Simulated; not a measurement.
# The 1T-PtSe2 bilayer (AA) between two gates

How do the bands of the 1T-PtSe2 bilayer (AA) follow a displacement field between two gates?

Calculated with an electronic-structure code; plane-wave DFT, PBE-D3(BJ), built-in PAW, in the first sound run; inputs show where later runs differ.

### 1. Starting point

The cell holds 6 atoms: 4 Se and 2 Pt. Its edges and angles: a = 3.750 Å, b = 3.750 Å, c = 46.235 Å, α = 90.0°, β = 90.0°, γ = 120.0°. Regions: layer 1: 1T-PtSe2, 3 atoms (2 Se and 1 Pt); layer 2: 1T-PtSe2, 3 atoms (2 Se and 1 Pt). Vacuum lies along c.

### 2. Relaxing the slab

The starting cell is a guess, so the in-plane lattice and the atoms are relaxed first, with the slab cut off from its images along the normal.

Input file input.yaml:

```yaml
crystal:
  lattice:
    - [3.75, 0.0, 0.0]
    - [-1.875, 3.2475952642, 0.0]
    - [0.0, 0.0, 46.23543559]
  atoms:
    - { symbol: Se, position: [0.6666666667, 0.3333333333, 0.4174287482] }
    - { symbol: Pt, position: [0.0, 0.0, 0.4419523389] }
    - { symbol: Se, position: [0.3333333333, 0.6666666667, 0.4664759295] }
    - { symbol: Se, position: [0.6666666667, 0.3333333333, 0.5335240705] }
    - { symbol: Pt, position: [0.0, 0.0, 0.5580476611] }
    - { symbol: Se, position: [0.3333333333, 0.6666666667, 0.5825712518] }
  periodic: [true, true, false]
kpoints:
  mp_grid: { grid: [12, 12, 1] }
hamiltonian:
  xc: pbe
  dispersion: d3bj
scf:
  occupations: { method: fermi_dirac, width: 0.05 }
  convergence: { dr2_threshold: 1.0e-09 }
relax:
  f_tol: 0.004
  max_steps: 90
  cell: {}
output:
  write_potential: true
  write_density: true
  volumetric_format: npy
```

Started as:

```bash
$ dft run input.yaml --threads 4 --pin off --max-ram 8192MiB --backend cpu --events-out ev --progress --plain --runs-dir out
```

Numbers of over 12 decimals in the logs are rounded to 6 here.

The log of the run:

```text
Warning: relax.cell: scf.convergence.dr2_threshold = 1e-9 eV is looser than the 1.92920717431e-10 eV advised for a relaxation that steers and ends on the stress (1e-10 eV for each atom of the cell: 6, times the square of relax.cell.stress_2d_tol = 0.05 N/m over 17.6 Å (the atoms' height at the walk's start and 5 Å past either face), 2.835e-2 GPa, over a crystal's default 0.05). What an SCF threshold leaves in a stress goes as its square root, and in the free energy as the threshold itself, and one threshold admits the most on a small cell: [figures from the program's tests cut] Set scf.convergence.dr2_threshold to 1.92920717431e-10 eV or tighter. [rest of the remark cut]
Engine: dft, x86_64-unknown-linux-gnu
Pseudopotentials: kind: paw
Pseudopotential: Se, paw, valence charge 16, recommended cutoff 420 eV (normal), Se.paw
Pseudopotential: Pt, paw, valence charge 18, recommended cutoff 420 eV (normal), Pt.paw
Functional definition: PBE
  parameter kappa = 0.804
  parameter beta = 0.066725
  exchange = pbe_x(kappa = kappa, mu = beta*pi^2/3)
  correlation = pbe_c(beta = beta)
Crystal: 6 atoms, lattice volume = 563.077 Å³
Basis set: ecut = 420 eV, 11087 PW (Γ), exchange–correlation on 54×54×640 points (8 copies of the dense FFT grid, shifted against one another)
Bands: 60, of which v1, the nominal top of the filled ones, is band 50 counted from 1 (49 counted from 0)
Symmetry: 12 space group operations
Space group: P-3m1 (ITA 164), of the structure as read, at distance tolerance 8.3e-5 Å
k-points: 19 of 144
Non-local potential: Se, projectors of the file, l = 0: 2, l = 1: 2, l = 2: 3, l = 3: 1
Non-local potential: Pt, projectors of the file, l = 0: 3, l = 1: 2, l = 2: 2, l = 3: 1
PAW form: soft (Blöchl's): semilocal exchange-correlation on the pseudo side does not see the compensation charge
PAW one-centre angular grid: Se, 590 points (default); XC on 64 Gauss nodes
PAW one-centre angular grid: Pt, 590 points (default); XC on 64 Gauss nodes
Initial density: superposition of atomic densities (neutral atoms: chi_scale 0, normalization atom), corrected by the library's trained network
Initial wavefunctions: pseudopotential atomic-orbital guess
Functional: x = pbe(κ = 0.804, μ = 0.219515), c = pbe(β = 0.066725)
SCF iter   1: F=—  HF=-46926.194298 eV  |F-HF|=—  |Δ(HF+E_count)|=         —  Δρ=1.65e-3  dr2=2.86e-2  ethr=1.77e-3  ⟨swp⟩=14.4  Hψ=6490  notcnv=0  defer=14
preconditioner: auto → Resta (q_TF=auto, 2.045 Å⁻¹)  ε∞=2.1  [insulator: Δε(μ)=0.683 eV  Ē_g=10.028 eV  σ=0.050 eV  W_gap=1.00  n_scr=84 (ndim 8)  ℏωp=10.4 eV  f_vac=0.760  D(μ)=0.01/eV (n_scr^D=0)  ε∞_Penn≈2.1  vacuum switching on, ρ_ref=7.3e-3 e/Å³]
SCF iter   2: F=—  HF=-46926.178196 eV  |F-HF|=—  |Δ(HF+E_count)|=   1.61e-2  Δρ=9.72e-4  dr2=2.32e-2  ethr=2.86e-5  ⟨swp⟩=4.0  Hψ=3014  notcnv=0  defer=71
SCF iter   3: F=—  HF=-46926.177028 eV  |F-HF|=—  |Δ(HF+E_count)|=   1.17e-3  Δρ=6.13e-4  dr2=1.07e-2  ethr=2.32e-5  ⟨swp⟩=3.0  Hψ=1715  notcnv=0  defer=71
SCF iter   4: F=—  HF=-46926.176271 eV  |F-HF|=—  |Δ(HF+E_count)|=   7.56e-4  Δρ=2.77e-4  dr2=1.46e-3  ethr=1.07e-5  ⟨swp⟩=2.1  Hψ=1409  notcnv=0  defer=71
SCF iter   5: F=—  HF=-46926.176275 eV  |F-HF|=—  |Δ(HF+E_count)|=   3.80e-6  Δρ=6.62e-5  dr2=6.57e-5  ethr=1.46e-6  ⟨swp⟩=2.8  Hψ=1637  notcnv=0  defer=71
SCF iter   6: F=—  HF=-46926.176295 eV  |F-HF|=—  |Δ(HF+E_count)|=   1.95e-5  Δρ=2.44e-5  dr2=3.01e-6  ethr=6.57e-8  ⟨swp⟩=3.2  Hψ=1910  notcnv=0  defer=71
SCF iter   7: F=—  HF=-46926.176428 eV  |F-HF|=—  |Δ(HF+E_count)|=   1.33e-4  Δρ=9.64e-6  dr2=5.83e-7  ethr=3.01e-9  ⟨swp⟩=3.9  Hψ=2840  notcnv=0  defer=72
SCF iter   8: F=—  HF=-46926.176428 eV  |F-HF|=—  |Δ(HF+E_count)|=   3.71e-7  Δρ=2.30e-6  dr2=3.12e-8  ethr=5.83e-10  ⟨swp⟩=3.0  Hψ=1786  notcnv=0  defer=72
SCF iter   9: F=—  HF=-46926.176428 eV  |F-HF|=—  |Δ(HF+E_count)|=   2.60e-8  Δρ=5.00e-7  dr2=2.01e-9  ethr=3.12e-11  ⟨swp⟩=3.5  Hψ=2406  notcnv=0  defer=72
SCF iter  10: F=-46926.176428 eV  HF=-46926.176428 eV  |F-HF|=1.95e-9  |Δ(HF+E_count)|=   4.79e-9  Δρ=1.42e-7  dr2=8.53e-11  ethr=1.00e-12  ⟨swp⟩=12.3  Hψ=8339  notcnv=0
SCF 1 converged in 10 iterations: F = -46926.176428 eV  dr2 = 8.53e-11
  greatest PAW one-centre occupation: 1.000 electrons in one spin orbital (limit 2), on the Pt atom at site 4 (counted from 0), in its partial waves of l = 0
relax step   1: F+E_penalty+E_count = -46926.17642798 eV  Δ(F+E_penalty+E_count) = +0.000e0 eV  max|allowed force component| = 2.160e0 eV/Å  Δτ_max = 0.0000 Å  P = +10.863 N/m  Ω = 563.077 Å³  fix = [c, alpha, beta]  reactions: c +0.000 N/m  (10 SCF iters, accepted)
Crystal: 6 atoms, lattice volume = 566.117 Å³
Basis set: ecut = 420 eV, 11111 PW (Γ), exchange–correlation on 54×54×640 points (8 copies of the dense FFT grid, shifted against one another)
Initial density: handed on by an earlier stage of this run
Initial wavefunctions: those handed on with the density
iter 1 solved again at ethr=1.22e-4 eV; its pass at ethr=3.10e-3 eV (dr2=1.22e-1 eV) is discarded
SCF iter   1: F=—  HF=-46926.886662 eV  |F-HF|=—  |Δ(HF+E_count)|=         —  Δρ=6.07e-3  dr2=1.23e-1  ethr=1.22e-4  ⟨swp⟩=4.1  Hψ=6272  notcnv=0
preconditioner: auto → LDOS  [insulator: Δε(μ)=0.378 eV  Ē_g=9.422 eV  σ=0.050 eV  W_gap=0.96  n_scr=84 (ndim 8)  ℏωp=10.4 eV  f_vac=0.753  D(μ)=0.10/eV (n_scr^D=2)  ε∞_Penn≈2.2  β→1.0]
SCF iter   2: F=—  HF=-46926.917786 eV  |F-HF|=—  |Δ(HF+E_count)|=   3.11e-2  Δρ=3.98e-3  dr2=2.61e-1  ethr=1.22e-4  ⟨swp⟩=5.1  Hψ=2821  notcnv=0  defer=1
preconditioner: auto → Resta (q_TF=auto, 2.044 Å⁻¹)  ε∞=2.2  [insulator: Δε(μ)=0.534 eV  Ē_g=9.337 eV  σ=0.050 eV  W_gap=0.99  n_scr=84 (ndim 8)  ℏωp=10.4 eV  f_vac=0.754  D(μ)=0.02/eV (n_scr^D=0)  ε∞_Penn≈2.2  vacuum switching on, ρ_ref=6.3e-3 e/Å³  β→0.5]
SCF iter   3: F=—  HF=-46926.871079 eV  |F-HF|=—  |Δ(HF+E_count)|=   4.67e-2  Δρ=1.72e-3  dr2=3.53e-2  ethr=1.22e-4  ⟨swp⟩=4.7  Hψ=2667  notcnv=0  defer=49
SCF iter   4: F=—  HF=-46926.869299 eV  |F-HF|=—  |Δ(HF+E_count)|=   1.78e-3  Δρ=8.05e-4  dr2=1.57e-2  ethr=3.53e-5  ⟨swp⟩=2.6  Hψ=1534  notcnv=0  defer=55
SCF iter   5: F=—  HF=-46926.868145 eV  |F-HF|=—  |Δ(HF+E_count)|=   1.15e-3  Δρ=3.08e-4  dr2=3.02e-4  ethr=1.57e-5  ⟨swp⟩=2.0  Hψ=1338  notcnv=0  defer=55
SCF iter   6: F=—  HF=-46926.868253 eV  |F-HF|=—  |Δ(HF+E_count)|=   1.08e-4  Δρ=1.17e-4  dr2=5.13e-5  ethr=3.02e-7  ⟨swp⟩=3.3  Hψ=1981  notcnv=0  defer=55
SCF iter   7: F=—  HF=-46926.868324 eV  |F-HF|=—  |Δ(HF+E_count)|=   7.18e-5  Δρ=4.01e-5  dr2=1.02e-5  ethr=5.13e-8  ⟨swp⟩=3.1  Hψ=1912  notcnv=0  defer=55
[...]
SCF iter   8: F=—  HF=-46926.923603 eV  |F-HF|=—  |Δ(HF+E_count)|=   4.97e-5  Δρ=8.88e-6  dr2=2.41e-7  ethr=9.45e-9  ⟨swp⟩=3.3  Hψ=1953  notcnv=0  defer=55
SCF iter   9: F=—  HF=-46926.923732 eV  |F-HF|=—  |Δ(HF+E_count)|=   1.29e-4  Δρ=2.38e-6  dr2=1.69e-8  ethr=2.41e-10  ⟨swp⟩=3.9  Hψ=2588  notcnv=0  defer=55
SCF iter  10: F=—  HF=-46926.923732 eV  |F-HF|=—  |Δ(HF+E_count)|=   3.18e-8  Δρ=5.31e-7  dr2=1.15e-9  ethr=1.69e-11  ⟨swp⟩=3.2  Hψ=1978  notcnv=0  defer=55
SCF iter  11: F=-46926.923732 eV  HF=-46926.923732 eV  |F-HF|=5.89e-10  |Δ(HF+E_count)|=   2.34e-9  Δρ=1.03e-7  dr2=7.40e-11  ethr=1.00e-12  ⟨swp⟩=11.4  Hψ=7977  notcnv=0
SCF 3 converged in 11 iterations: F = -46926.923732 eV  dr2 = 7.40e-11
relax step   3: F+E_penalty+E_count = -46926.92373175 eV  Δ(F+E_penalty+E_count) = -5.529e-2 eV  max|allowed force component| = 1.899e-1 eV/Å  Δτ_max = 0.1948 Å  P = +0.030 N/m  Ω = 556.236 Å³  energy of the carried Pulay correction = +3.368e-4 eV  fix = [c, alpha, beta]  reactions: c +0.000 N/m  (11 SCF iters, accepted)
[...]
relax step   4: F+E_penalty+E_count = -46926.92712343 eV  Δ(F+E_penalty+E_count) = -3.392e-3 eV  max|allowed force component| = 4.769e-2 eV/Å  Δτ_max = 0.0376 Å  P = -0.024 N/m  Ω = 558.305 Å³  energy of the carried Pulay correction = +2.345e-4 eV  fix = [c, alpha, beta]  reactions: c -0.000 N/m  (9 SCF iters, accepted)
[...]
relax step   5: F+E_penalty+E_count = -46926.92764267 eV  Δ(F+E_penalty+E_count) = -5.192e-4 eV  max|allowed force component| = 1.486e-2 eV/Å  Δτ_max = 0.0209 Å  P = +0.083 N/m  Ω = 558.496 Å³  energy of the carried Pulay correction = +2.251e-4 eV  fix = [c, alpha, beta]  reactions: c +0.000 N/m  (9 SCF iters, accepted)
[...]
relax step   6: F+E_penalty+E_count = -46926.92766410 eV  Δ(F+E_penalty+E_count) = -2.143e-5 eV  max|allowed force component| = 1.957e-3 eV/Å  Δτ_max = 0.0014 Å  P = +0.008 N/m  Ω = 558.594 Å³  energy of the carried Pulay correction = +2.202e-4 eV  fix = [c, alpha, beta]  reactions: c +0.000 N/m  (7 SCF iters, accepted)
Basis set: ecut = 420 eV, 10955 PW (Γ), exchange–correlation on 50×50×640 points (8 copies of the dense FFT grid, shifted against one another)
Initial wavefunctions: pseudopotential atomic-orbital guess (no wavefunctions were taken with the density)
iter 1 solved again at ethr=9.03e-7 eV; its pass at ethr=3.10e-3 eV (dr2=9.03e-4 eV) is discarded
SCF iter   1: F=—  HF=-46926.927383 eV  |F-HF|=—  |Δ(HF+E_count)|=         —  Δρ=6.93e-6  dr2=5.01e-8  ethr=9.03e-7  ⟨swp⟩=6.2  Hψ=10781  notcnv=0
eigensolver tolerance schedule: the retry pair's looser diagonalisation over-reported the residual by 18001.61 of it (diagonalisation noise at an unbounded share of the residual, at the tolerance the schedule requests for it); recorded, not acted on — ethr = c·dr2/N_el stays at c = 1.0e-1
preconditioner: auto → LDOS  [insulator: Δε(μ)=0.255 eV  Ē_g=9.587 eV  σ=0.050 eV  W_gap=0.85  n_scr=84 (ndim 8)  ℏωp=10.4 eV  f_vac=0.762  D(μ)=0.30/eV (n_scr^D=4)  ε∞_Penn≈2.2  β→1.0]
SCF iter   2: F=—  HF=-46926.927462 eV  |F-HF|=—  |Δ(HF+E_count)|=   7.91e-5  Δρ=4.29e-6  dr2=1.40e-7  ethr=5.01e-11  ⟨swp⟩=5.9  Hψ=4388  notcnv=0
SCF iter   3: F=—  HF=-46926.927462 eV  |F-HF|=—  |Δ(HF+E_count)|=   1.18e-8  Δρ=3.75e-6  dr2=1.51e-7  ethr=5.01e-11  ⟨swp⟩=3.0  Hψ=2445  notcnv=0
SCF iter   4: F=—  HF=-46926.927462 eV  |F-HF|=—  |Δ(HF+E_count)|=   1.47e-8  Δρ=1.36e-6  dr2=1.64e-8  ethr=5.01e-11  ⟨swp⟩=3.0  Hψ=1812  notcnv=0
SCF iter   5: F=—  HF=-46926.927462 eV  |F-HF|=—  |Δ(HF+E_count)|=  7.71e-10  Δρ=4.30e-7  dr2=5.10e-9  ethr=1.64e-11  ⟨swp⟩=2.3  Hψ=1554  notcnv=0
SCF iter   6: F=-46926.927462 eV  HF=-46926.927462 eV  |F-HF|=2.91e-10  |Δ(HF+E_count)|=  5.82e-11  Δρ=1.73e-7  dr2=5.00e-10  ethr=1.00e-12  ⟨swp⟩=15.6  Hψ=9029  notcnv=0
SCF 7 converged in 6 iterations: F = -46926.927462 eV  dr2 = 5.00e-10
relax step   7: F+E_penalty+E_count = -46926.92746173 eV  Δ(F+E_penalty+E_count) = +2.024e-4 eV  max|allowed force component| = 1.958e-3 eV/Å  Δτ_max = 0.0000 Å  P = +0.005 N/m  Ω = 558.594 Å³  fix = [c, alpha, beta]  reactions: c +0.000 N/m  stress off target by 5.11e-3 N/m on what of the cell is left free  SCF on the basis re-selected at this cell (its energy is not comparable with the rows above)  (6 SCF iters)
basis re-selected at this cell: Δ(F+E_penalty+E_count) = +2.024e-4 eV, ΔP = -0.003 N/m vs the last step (what re-selecting the basis moved, of the pressure what is left beyond the Pulay correction that the steps carried, after the strain that the cell walked since its last selection, with what the two solves' SCF thresholds leave and, on support functions, any second-order correction that the steps lacked; it is no measure of the basis error at this ecutwfc). The dense FFT grid was sized anew with the basis: this SCF ran on 25×25×320 points, the steps before it on 27×27×320, so part of this shift can come from that change (see relax.cell in the input reference). [rest of the remark cut]
SCF converged after 6 iterations
Free energy (F): -46926.927462 eV
Harris-Foulkes:  -46926.927462 eV  (|F-HF|=2.91e-10)
Internal energy: -46926.924120 eV  (E = F + TS)
E sigma→0 (E₀):  -46926.925791 eV
Entropy (-TS):   -0.003342 eV (-0.557 meV/atom)
Fermi energy:    -4.691121 eV
--- Per-component energies (eV) ---
  E_band       = -3704.245377
  E_kinetic    = 1747.784483
  E_local      = -643866.560724  (includes V_loc(G=0)·N_el)
  E_nonlocal   = -1981.166017
  E_hartree    = 320550.412777
  E_xc         = -940.439519
  E_vxc        = -998.522711  (∫ρ·V_xc dr)
  E_paw        = -26555.764097  (= ΣΔE_a)
  E_vpaw       = 293.400590  (= ΣTr[D̂ρ^β])
  E_aug_tail   = -0.001979  (compensation charges beyond the density's cutoff)
  E_ewald      = 304121.119909
  E_disp       = -2.308953  (pairwise vdW)
  E_smearing   = -0.003342  (= −TS)
  E_closure    = 0.000000  (closes the sum)
  Σ components = -46926.927462   (vs F -46926.927462, Δ=0.00e0)
--- Forces (eV/Å), atoms counted from 1 ---
  atom   1  Se     0.00000000     0.00000000    -0.00123628
  atom   2  Pt     0.00000000    -0.00000000     0.00195769
  atom   3  Se     0.00000000    -0.00000000    -0.00101240
  atom   4  Se     0.00000000     0.00000000     0.00101240
  atom   5  Pt     0.00000000     0.00000000    -0.00195769
  atom   6  Se     0.00000000    -0.00000000     0.00123628
  max |Σ_I F_I| component: 3.47e-18 eV/Å
--- 2D stress c σ (N/m, compression-positive) ---
        0.005113       0.000000       0.000000
       -0.000000       0.005113       0.000000
        0.000000       0.000000       0.000000
  P = ½ c Tr σ = 0.0051 N/m
--- Band table (eV; the first three rows and the last of 19) ---
  k-point 0: bands = [... 46 lower, -6.0330, -5.7148, -5.7148, -5.0683, -3.1250, -3.1250, -2.5951, -2.5951, ... 6 higher]
  k-point 1: bands = [... 46 lower, -6.0312, -5.8153, -5.7045, -4.8170, -3.5325, -3.2539, -3.0780, -2.6760, ... 6 higher]
  k-point 2: bands = [... 46 lower, -6.1120, -5.8882, -5.7536, -5.1608, -3.9760, -3.6321, -3.4796, -2.8325, ... 6 higher]
  k-point 18: bands = [... 46 lower, -6.9930, -6.9930, -6.5495, -6.5495, -4.3654, -4.3654, -3.2116, -3.2116, ... 6 higher]
  the weakly bound empty levels are not read free of the cell's end (no_gap_told)
--- Relaxed structure (6 steps of the walk, 6 accepted, 1 SCFs on fresh bases) ---
  F+E_penalty+E_count = -46926.92746173 eV   max|allowed force component| = 1.958e-3 eV/Å   (the final SCF, on the basis selected at the relaxed cell)
  cell:  # Å, volume = 558.5942 Å³
    - [3.735041, 0, 0]
    - [-1.867521, 3.234641, 0]
    - [0, 0, 46.23543559]
  atoms:
    - { symbol: Se, position: [0.666667, 0.333333, 0.418014] }
    - { symbol: Pt, position: [2.1153354473093696e-18, 0, 0.446588] }
    - { symbol: Se, position: [0.333333, 0.666667, 0.474457] }
    - { symbol: Se, position: [0.666667, 0.333333, 0.525543] }
    - { symbol: Pt, position: [-2.1153354473092536e-18, 0, 0.553412] }
    - { symbol: Se, position: [0.333333, 0.666667, 0.581986] }
```

It took 2.6 min on 4 threads of AMD EPYC (Zen 3), shared host; peak memory 1.4 GiB.

Relaxation path:

```tsv
step	energy less that of the first step (eV)	largest force component (eV/Å)	volume (Å³)
1	0.0000	2.1601	563.08
2	-0.6920	0.2299	566.12
3	-0.7473	0.1899	556.24
4	-0.7507	0.0477	558.30
5	-0.7512	0.0149	558.50
6	-0.7512	0.0020	558.59
7*	-0.7510	0.0020	558.59
```

Relaxation steps marked * repeat the geometry before them on a plane-wave basis chosen anew for their cell, so energy and pressure can jump there.

The run keeps the 12 symmetry operations that it works with, so distortions that break them were not tested.

```tsv
cell as run	before	after	change
a (Å)	3.750	3.735	-0.4 %
b (Å)	3.750	3.735	-0.4 %
```

The atoms that moved most (Å, along periodic axes as changes of fractional coordinates times the final cell, across vacuum about the mean position):

```tsv
atom	dx	dy	dz	length
Se3	0.000	0.000	0.369	0.369
Se4	0.000	0.000	-0.369	0.369
Pt5	0.000	0.000	-0.214	0.214
Pt2	0.000	0.000	0.214	0.214
Se1	0.000	0.000	0.027	0.027
Se6	0.000	0.000	-0.027	0.027
```

The relaxed structure:

```xyz
6
Lattice="3.7350 0.0000 0.0000 -1.8675 3.2346 0.0000 0.0000 0.0000 46.2354" Properties=species:S:1:pos:R:3
Se    1.8675    1.0782   19.3271
Pt    0.0000    0.0000   20.6482
Se    0.0000    2.1564   21.9367
Se    1.8675    1.0782   24.2987
Pt    0.0000    0.0000   25.5872
Se    0.0000    2.1564   26.9084
```

This step gave:

| Quantity | Value |
| --- | --- |
| energy at zero smearing | -46926.9258 eV |

The lattice constant a goes from 3.750 to 3.735 Å.

[end of part 1 of 3]

[Logs are printed without paths, hosts, clocks, repeated set-up lines and the standing remarks that a program may print on its own settings, such as how far it seeks lower states.]

[Hosts, paths, dates, database ids (printed as entryN), source tags and the programs' standing remarks are cut or masked in the printed files.]

[Maps of the electrostatic potential energy from the program leave out the sawtooth potential of an applied field or a dipole correction, so their vacuum need not be flat; planar profiles and work functions include it.]
